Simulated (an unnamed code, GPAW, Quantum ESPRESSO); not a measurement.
# Cs3NaMg4F12 (Cs on 75 % of the Na sites, one arrangement): unfolded bands, part 5 of 8

Wanted: the spectral function A(k,E) of Cs3NaMg4F12 (Cs on 75 % of the Na sites, one arrangement) along the parent's path. Spin–orbit coupling is left out of the bands unless a step names it.

unnamed code, Quantum ESPRESSO 7.5 and GPAW 26.7.0; DFT, PBEsol, plane-wave PAW, default files, scalar-relativistic (the session's first sound run).

So far, gap on the k-mesh (eV): step 3 (unfolding onto the small cell, PBEsol) 6.22; step 4 (with LDA) 6.04; step 5 (the same cell in Quantum ESPRESSO) 6.21.

The structure was built from a prototype and need not be the compound's stable phase.

## (6) Projected DOS and spectra

Level of this step: DFT, PBEsol, plane waves, ultrasoft GBRV pseudopotentials, scalar-relativistic (Quantum ESPRESSO).

projwfc.x splits the states by atom and shell, which the spectra need, since each shell has its own cross section.

The input, projwfc.in:

```
&projwfc
  prefix = 'pes'
  outdir = './tmp'
  filpdos = 'pes'
  ngauss = 0
  degauss = 0.00735
  DeltaE = 0.05
  Emin = -25.77
  Emax = 16.23
/
```

Launch:

```console
$ OMP_NUM_THREADS=1 mpirun -n 4 projwfc.x -in projwfc.in > projwfc.out
```

Log:

```text
[banner, memory and clock lines left out]
Program PROJWFC v.7.5 starts

          URL

     ./tmp/pes.save/

     IMPORTANT: XC functional enforced from input :
     Exchange-correlation= PBESOL
                           (   1   4  10   8   0   0   0)
     Any further DFT definition will be discarded
     Please, verify this is what you really want

     Check: negative core charge=   -0.000001

     Gaussian broadening (read from input): ngauss,degauss=   0    0.007350

     Calling projwave ....
     one sub-group per band group will be used

     linear algebra parallelized on   4 procs

  Problem Sizes
  natomwfc =          112
  nx       =           56
  nbnd     =           96
  nkstot   =            8
  npwx     =         2169
  nkb      =          239

     Atomic states used for projection
     (read from pseudopotential files):

     state #   1: atom   1 (Mg ), wfc  1 (l=0 m= 1)
     state #   2: atom   1 (Mg ), wfc  2 (l=1 m= 1)
     state #   3: atom   1 (Mg ), wfc  2 (l=1 m= 2)
     state #   4: atom   1 (Mg ), wfc  2 (l=1 m= 3)
     state #   5: atom   1 (Mg ), wfc  3 (l=0 m= 1)
     state #   6: atom   2 (Mg ), wfc  1 (l=0 m= 1)
     state #   7: atom   2 (Mg ), wfc  2 (l=1 m= 1)
     state #   8: atom   2 (Mg ), wfc  2 (l=1 m= 2)
     state #   9: atom   2 (Mg ), wfc  2 (l=1 m= 3)
     state #  10: atom   2 (Mg ), wfc  3 (l=0 m= 1)
     state #  11: atom   3 (Mg ), wfc  1 (l=0 m= 1)
     state #  12: atom   3 (Mg ), wfc  2 (l=1 m= 1)
     state #  13: atom   3 (Mg ), wfc  2 (l=1 m= 2)
     state #  14: atom   3 (Mg ), wfc  2 (l=1 m= 3)
     state #  15: atom   3 (Mg ), wfc  3 (l=0 m= 1)
     state #  16: atom   4 (Mg ), wfc  1 (l=0 m= 1)
     state #  17: atom   4 (Mg ), wfc  2 (l=1 m= 1)
     state #  18: atom   4 (Mg ), wfc  2 (l=1 m= 2)
     state #  19: atom   4 (Mg ), wfc  2 (l=1 m= 3)
     state #  20: atom   4 (Mg ), wfc  3 (l=0 m= 1)
     state #  21: atom   5 (Cs ), wfc  1 (l=0 m= 1)
     state #  22: atom   5 (Cs ), wfc  2 (l=1 m= 1)
     state #  23: atom   5 (Cs ), wfc  2 (l=1 m= 2)
     state #  24: atom   5 (Cs ), wfc  2 (l=1 m= 3)
     state #  25: atom   5 (Cs ), wfc  3 (l=2 m= 1)
     state #  26: atom   5 (Cs ), wfc  3 (l=2 m= 2)
     state #  27: atom   5 (Cs ), wfc  3 (l=2 m= 3)
     state #  28: atom   5 (Cs ), wfc  3 (l=2 m= 4)
     state #  29: atom   5 (Cs ), wfc  3 (l=2 m= 5)
     state #  30: atom   5 (Cs ), wfc  4 (l=0 m= 1)
     state #  31: atom   5 (Cs ), wfc  5 (l=1 m= 1)
     state #  32: atom   5 (Cs ), wfc  5 (l=1 m= 2)
     state #  33: atom   5 (Cs ), wfc  5 (l=1 m= 3)
     state #  34: atom   6 (Cs ), wfc  1 (l=0 m= 1)
     state #  35: atom   6 (Cs ), wfc  2 (l=1 m= 1)
     state #  36: atom   6 (Cs ), wfc  2 (l=1 m= 2)
[...]
state #  52: atom   7 (Cs ), wfc  3 (l=2 m= 2)
     state #  53: atom   7 (Cs ), wfc  3 (l=2 m= 3)
     state #  54: atom   7 (Cs ), wfc  3 (l=2 m= 4)
     state #  55: atom   7 (Cs ), wfc  3 (l=2 m= 5)
     state #  56: atom   7 (Cs ), wfc  4 (l=0 m= 1)
     state #  57: atom   7 (Cs ), wfc  5 (l=1 m= 1)
     state #  58: atom   7 (Cs ), wfc  5 (l=1 m= 2)
     state #  59: atom   7 (Cs ), wfc  5 (l=1 m= 3)
     state #  60: atom   8 (Na ), wfc  1 (l=0 m= 1)
     state #  61: atom   8 (Na ), wfc  2 (l=1 m= 1)
     state #  62: atom   8 (Na ), wfc  2 (l=1 m= 2)
     state #  63: atom   8 (Na ), wfc  2 (l=1 m= 3)
     state #  64: atom   8 (Na ), wfc  3 (l=0 m= 1)
     state #  65: atom   9 (F  ), wfc  1 (l=0 m= 1)
     state #  66: atom   9 (F  ), wfc  2 (l=1 m= 1)
     state #  67: atom   9 (F  ), wfc  2 (l=1 m= 2)
     state #  68: atom   9 (F  ), wfc  2 (l=1 m= 3)
     state #  69: atom  10 (F  ), wfc  1 (l=0 m= 1)
     state #  70: atom  10 (F  ), wfc  2 (l=1 m= 1)
     state #  71: atom  10 (F  ), wfc  2 (l=1 m= 2)
     state #  72: atom  10 (F  ), wfc  2 (l=1 m= 3)
     state #  73: atom  11 (F  ), wfc  1 (l=0 m= 1)
     state #  74: atom  11 (F  ), wfc  2 (l=1 m= 1)
     state #  75: atom  11 (F  ), wfc  2 (l=1 m= 2)
     state #  76: atom  11 (F  ), wfc  2 (l=1 m= 3)
     state #  77: atom  12 (F  ), wfc  1 (l=0 m= 1)
     state #  78: atom  12 (F  ), wfc  2 (l=1 m= 1)
     state #  79: atom  12 (F  ), wfc  2 (l=1 m= 2)
     state #  80: atom  12 (F  ), wfc  2 (l=1 m= 3)
[...]
state # 105: atom  19 (F  ), wfc  1 (l=0 m= 1)
     state # 106: atom  19 (F  ), wfc  2 (l=1 m= 1)
     state # 107: atom  19 (F  ), wfc  2 (l=1 m= 2)
     state # 108: atom  19 (F  ), wfc  2 (l=1 m= 3)
     state # 109: atom  20 (F  ), wfc  1 (l=0 m= 1)
     state # 110: atom  20 (F  ), wfc  2 (l=1 m= 1)
     state # 111: atom  20 (F  ), wfc  2 (l=1 m= 2)
     state # 112: atom  20 (F  ), wfc  2 (l=1 m= 3)

 k =   0.0000000000  0.0000000000  0.0000000000
==== e(   1) =   -68.81585 eV ====
     psi = 0.242*[#   1]+0.242*[#   6]+0.242*[#  11]+0.242*[#  16]+0.009*[#  30]
          +0.009*[#  43]+0.009*[#  56]+0.002*[#  64]
    |psi|^2 = 1.000
==== e(   2) =   -68.81579 eV ====
     psi = 0.240*[#   1]+0.240*[#   6]+0.240*[#  11]+0.240*[#  16]+0.004*[#  26]
          +0.004*[#  40]+0.004*[#  55]+0.004*[#  27]+0.004*[#  29]+0.004*[#  39]
          +0.004*[#  42]+0.004*[#  52]+0.004*[#  53]+0.002*[#   5]+0.002*[#  10]
          +0.002*[#  15]+0.002*[#  20]
    |psi|^2 = 1.000
==== e(   3) =   -68.81579 eV ====
     psi = 0.240*[#   1]+0.240*[#   6]+0.240*[#  11]+0.240*[#  16]+0.004*[#  26]
          +0.004*[#  40]+0.004*[#  55]+0.004*[#  27]+0.004*[#  29]+0.004*[#  39]
          +0.004*[#  42]+0.004*[#  52]+0.004*[#  53]+0.002*[#   5]+0.002*[#  10]
          +0.002*[#  15]+0.002*[#  20]
    |psi|^2 = 1.000
==== e(   4) =   -68.81579 eV ====
     psi = 0.240*[#   1]+0.240*[#   6]+0.240*[#  11]+0.240*[#  16]+0.004*[#  26]
          +0.004*[#  40]+0.004*[#  55]+0.004*[#  27]+0.004*[#  29]+0.004*[#  39]
          +0.004*[#  42]+0.004*[#  52]+0.004*[#  53]+0.002*[#   5]+0.002*[#  10]
          +0.002*[#  15]+0.002*[#  20]
    |psi|^2 = 1.000
==== e(   5) =   -45.68382 eV ====
     psi = 0.962*[#  60]+0.009*[#  51]+0.007*[#  28]+0.007*[#  41]+0.004*[#  64]
          +0.002*[#  25]+0.002*[#  38]+0.002*[#  30]+0.002*[#  43]+0.002*[#  56]

    |psi|^2 = 1.000
==== e(   6) =   -35.78344 eV ====
     psi = 0.083*[#   2]+0.083*[#   3]+0.083*[#   4]+0.083*[#   7]+0.083*[#   8]
          +0.083*[#   9]+0.083*[#  12]+0.083*[#  13]+0.083*[#  14]+0.083*[#  17]
          +0.083*[#  18]+0.083*[#  19]
    |psi|^2 = 1.000
==== e(   7) =   -35.78344 eV ====
     psi = 0.083*[#   2]+0.083*[#   3]+0.083*[#   4]+0.083*[#   7]+0.083*[#   8]
          +0.083*[#   9]+0.083*[#  12]+0.083*[#  13]+0.083*[#  14]+0.083*[#  17]
          +0.083*[#  18]+0.083*[#  19]
    |psi|^2 = 1.000
==== e(   8) =   -35.78344 eV ====
[...]
psi = 0.330*[#  61]+0.330*[#  62]+0.330*[#  63]
[...]
psi = 0.330*[#  61]+0.330*[#  62]+0.330*[#  63]
[...]
psi = 0.330*[#  61]+0.330*[#  62]+0.330*[#  63]
[...]
+0.007*[#  21]+0.007*[#  34]+0.007*[#  47]
[...]
+0.001*[#  48]
[...]
+0.001*[#  48]
[...]
+0.001*[#  48]
[...]
+0.009*[#  46]+0.009*[#  58]+0.009*[#  59]
[...]
+0.009*[#  46]+0.009*[#  58]+0.009*[#  59]
[...]
+0.009*[#  46]+0.009*[#  58]+0.009*[#  59]
[...]
+0.003*[#  25]+0.003*[#  38]+0.003*[#  54]
[...]
+0.003*[#  25]+0.003*[#  38]+0.003*[#  54]
[...]
+0.011*[#  41]+0.004*[#  51]
[...]
+0.004*[#  59]
[...]
+0.004*[#  59]
[...]
+0.004*[#  59]
[...]
+0.003*[# 110]
[...]
+0.003*[# 110]
[...]
+0.003*[# 110]
[...]
+0.002*[# 110]
[...]
+0.002*[# 110]
[...]
+0.002*[# 110]
[...]
+0.001*[#  16]
[...]
+0.001*[#  16]
[...]
+0.001*[#  16]
[...]
+0.002*[#  21]+0.002*[#  34]+0.002*[#  47]+0.002*[#  60]
[...]
+0.003*[#  24]+0.003*[#  36]+0.003*[#  48]
[...]
+0.003*[#  24]+0.003*[#  36]+0.003*[#  48]
[...]
+0.003*[#  24]+0.003*[#  36]+0.003*[#  48]
[...]
+0.004*[#  51]
[...]
+0.041*[# 107]+0.041*[# 108]+0.041*[# 111]+0.041*[# 112]
[...]
+0.041*[# 107]+0.041*[# 108]+0.041*[# 111]+0.041*[# 112]
[...]
+0.041*[# 107]+0.041*[# 108]+0.041*[# 111]+0.041*[# 112]
[...]
+0.005*[#  25]+0.005*[#  38]+0.002*[#  28]+0.002*[#  41]
[...]
+0.002*[#  33]+0.002*[#  45]+0.002*[#  57]
[...]
+0.002*[#  33]+0.002*[#  45]+0.002*[#  57]
[...]
+0.002*[#  33]+0.002*[#  45]+0.002*[#  57]
[...]
+0.001*[# 107]+0.001*[# 108]+0.001*[# 111]+0.001*[# 112]
[...]
+0.001*[# 107]+0.001*[# 108]+0.001*[# 111]+0.001*[# 112]
[...]
+0.001*[# 107]+0.001*[# 108]+0.001*[# 111]+0.001*[# 112]
[...]
+0.048*[#  39]+0.048*[#  42]+0.048*[#  52]+0.048*[#  53]
[...]
+0.048*[#  39]+0.048*[#  42]+0.048*[#  52]+0.048*[#  53]
[...]
+0.048*[#  39]+0.048*[#  42]+0.048*[#  52]+0.048*[#  53]
[...]
+0.001*[#   6]+0.001*[#  11]+0.001*[#  16]
[...]
k =   0.2165063509  0.2165063509  0.0000000000
[...]
+0.001*[#  46]+0.001*[#  58]+0.001*[#  59]
[...]
+0.001*[#  30]+0.001*[#  43]+0.001*[#  56]
[...]
psi = 0.329*[#  61]+0.329*[#  62]+0.329*[#  63]
[...]
psi = 0.330*[#  61]+0.330*[#  62]+0.330*[#  63]
[...]
psi = 0.330*[#  61]+0.330*[#  62]+0.330*[#  63]
[...]
+0.004*[#  38]+0.002*[#  28]+0.002*[#  41]+0.001*[#  51]
[...]
+0.003*[#  53]+0.001*[#  30]+0.001*[#  43]+0.001*[#  56]
[...]
+0.001*[#  44]+0.001*[#  46]+0.001*[#  58]+0.001*[#  59]
[...]
+0.003*[#  98]+0.003*[# 102]+0.003*[# 106]+0.003*[# 110]
[...]
+0.003*[#  56]+0.002*[#  25]+0.002*[#  38]+0.002*[#  54]
[...]
+0.001*[# 105]+0.001*[# 109]
[...]
+0.003*[#  15]+0.003*[#  20]+0.001*[#  25]+0.001*[#  38]
[...]
+0.003*[#  51]+0.003*[#  21]+0.003*[#  34]+0.003*[#  47]
[...]
+0.002*[# 112]+0.002*[#  24]+0.002*[#  36]+0.002*[#  48]
[...]
+0.001*[#  49]+0.001*[#  50]
[...]
+0.003*[# 110]
[...]
+0.002*[#  50]
[...]
+0.001*[#  55]+0.001*[#  28]+0.001*[#  41]
[...]
+0.041*[# 107]+0.041*[# 108]+0.041*[# 111]+0.041*[# 112]
[...]
+0.001*[#  54]+0.001*[#  25]+0.001*[#  38]
[...]
+0.004*[# 110]+0.003*[#  33]+0.003*[#  45]+0.003*[#  57]
[...]
+0.002*[#  37]+0.002*[#  49]+0.002*[#  50]
[...]
[... cut ...]
 111]
[...]
+0.001*[#  55]
[...]
+0.003*[#  37]+0.003*[#  49]+0.003*[#  50]
[...]
+0.001*[#  45]+0.001*[#  57]
[...]
+0.002*[#  15]+0.002*[#  20]
[...]
+0.001*[# 102]+0.001*[# 106]+0.001*[# 110]
[...]
+0.001*[#  20]
[...]
+0.002*[# 110]+0.001*[#  24]+0.001*[#  36]+0.001*[#  48]
[...]
+0.082*[# 106]+0.082*[# 110]
[...]
+0.002*[#  36]+0.002*[#  48]
[...]
+0.001*[#  57]
[...]
+0.001*[#  26]+0.001*[#  40]+0.001*[#  55]
[...]
+0.002*[# 106]+0.002*[# 110]
[...]
+0.002*[#  55]
    |psi|^2 = 0.995
==== e(  66) =     1.89294 eV ====
     psi = 0.034*[#  66]+0.034*[#  68]+0.034*[#  70]+0.034*[#  72]+0.034*[#  74]
[...]
+0.001*[#  42]+0.001*[#  52]+0.001*[#  53]
    |psi|^2 = 0.993
==== e(  67) =     1.92969 eV ====
     psi = 0.039*[#  66]+0.039*[#  68]+0.039*[#  70]+0.039*[#  72]+0.039*[#  74]
[...]
+0.001*[#  28]+0.001*[#  41]
    |psi|^2 = 0.994
==== e(  68) =     1.98941 eV ====
     psi = 0.038*[#  66]+0.038*[#  68]+0.038*[#  70]+0.038*[#  72]+0.038*[#  74]
[...]
+0.002*[#  24]+0.002*[#  36]+0.002*[#  48]
    |psi|^2 = 0.995
==== e(  69) =     2.01801 eV ====
     psi = 0.032*[#  66]+0.032*[#  68]+0.032*[#  70]+0.032*[#  72]+0.032*[#  74]
[...]
|psi|^2 = 0.996
==== e(  70) =     2.02490 eV ====
     psi = 0.032*[#  66]+0.032*[#  68]+0.032*[#  70]+0.032*[#  72]+0.032*[#  74]
[...]
+0.003*[#  53]
    |psi|^2 = 0.995
==== e(  71) =     2.04072 eV ====
     psi = 0.036*[#  66]+0.036*[#  68]+0.036*[#  70]+0.036*[#  72]+0.036*[#  74]
[...]
+0.001*[#  38]
    |psi|^2 = 0.994
==== e(  72) =     2.14135 eV ====
     psi = 0.036*[#  66]+0.036*[#  68]+0.036*[#  70]+0.036*[#  72]+0.036*[#  74]
[...]
+0.020*[#  36]+0.020*[#  48]+0.005*[#  22]+0.005*[#  23]+0.005*[#  35]
          +0.005*[#  37]+0.005*[#  49]+0.005*[#  50]+0.002*[#  64]+0.002*[#  27]
          +0.002*[#  29]+0.002*[#  39]+0.002*[#  42]+0.002*[#  52]+0.002*[#  53]
          +0.002*[#  30]+0.002*[#  43]+0.002*[#  56]+0.001*[#  67]+0.001*[#  71]
          +0.001*[#  75]+0.001*[#  79]+0.001*[#  84]+0.001*[#  88]+0.001*[#  92]
          +0.001*[#  96]+0.001*[#  98]+0.001*[# 102]+0.001*[# 106]+0.001*[# 110]

    |psi|^2 = 0.995
==== e(  73) =     2.19526 eV ====
     psi = 0.034*[#  66]+0.034*[#  68]+0.034*[#  70]+0.034*[#  72]+0.034*[#  74]
          +0.034*[#  76]+0.034*[#  78]+0.034*[#  80]+0.034*[#  82]+0.034*[#  83]
          +0.034*[#  86]+0.034*[#  87]+0.034*[#  90]+0.034*[#  91]+0.034*[#  94]
          +0.034*[#  95]+0.034*[#  9
```

Numbers from this step:

| Item | Value |
| --- | --- |
| gap from the DOS mesh | 6.215 eV |
| share of occupied states in no projected shell | 0.0042 of the occupied states in the window |

Maxima picked by a test of local sharpness, so broad peaks and shoulders can be missing; peaks within 0.45 eV of a curve's cut are left out. Valence peaks, by row:

| photon energy (eV) | binding energy (eV) | height (% of the maximum within 13 eV) | main shell | its share (%) |
| --- | --- | --- | --- | --- |
| 21.2 | 4.15 | 91.25 | Cs 5p | 91.32 |
| 21.2 | 2.75 | 21.88 | F 2p | 78.95 |
| 21.2 | 0.4997 | 100 | F 2p | 98.81 |
| 150 | 19.45 | 42.63 | F 2s | 84.71 |
| 150 | 4.15 | 11.93 | F 2p | 63.69 |
| 150 | 0.4997 | 100 | F 2p | 99.76 |
| 1487 | 19.4 | 126.2 | F 2s | 96.12 |
| 1487 | 16.8 | 36.79 | Cs 5s | 78.87 |
| 1487 | 4.15 | 100 | Cs 5p | 95.95 |
| 1487 | 0.4997 | 29.15 | F 2p | 92.57 |
| 5950 | 19.4 | 55.19 | F 2s | 94.72 |
| 5950 | 16.75 | 47.18 | Cs 5s | 93.01 |
| 5950 | 4.15 | 100 | Cs 5p | 98.81 |
| 5950 | 0.4497 | 4.406 | F 2p | 62.14 |

Spectra as before, but with a recipe of its own (widths, and in some runs the light), which changes peak heights and what is resolved: Gaussian 0.15 eV, Lorentzian 0.2 eV plus 0.05 times the binding energy, unpolarised light, analyser at 90°, Fermi edge at 20 K; some photon energies differ too.

(Continued in part 6 of 8.)

[Logs are printed without paths, hosts, clocks, repeated set-up lines and the standing remarks that a program may print on its own settings, such as how far it seeks lower states.]

[Hosts, paths, dates, database ids (printed as entryN), source tags and the programs' standing remarks are cut or masked in the printed files.]

[Maps of the electrostatic potential energy from the unnamed code leave out the sawtooth potential of an applied field or a dipole correction, so their vacuum need not be flat; work functions include it.]
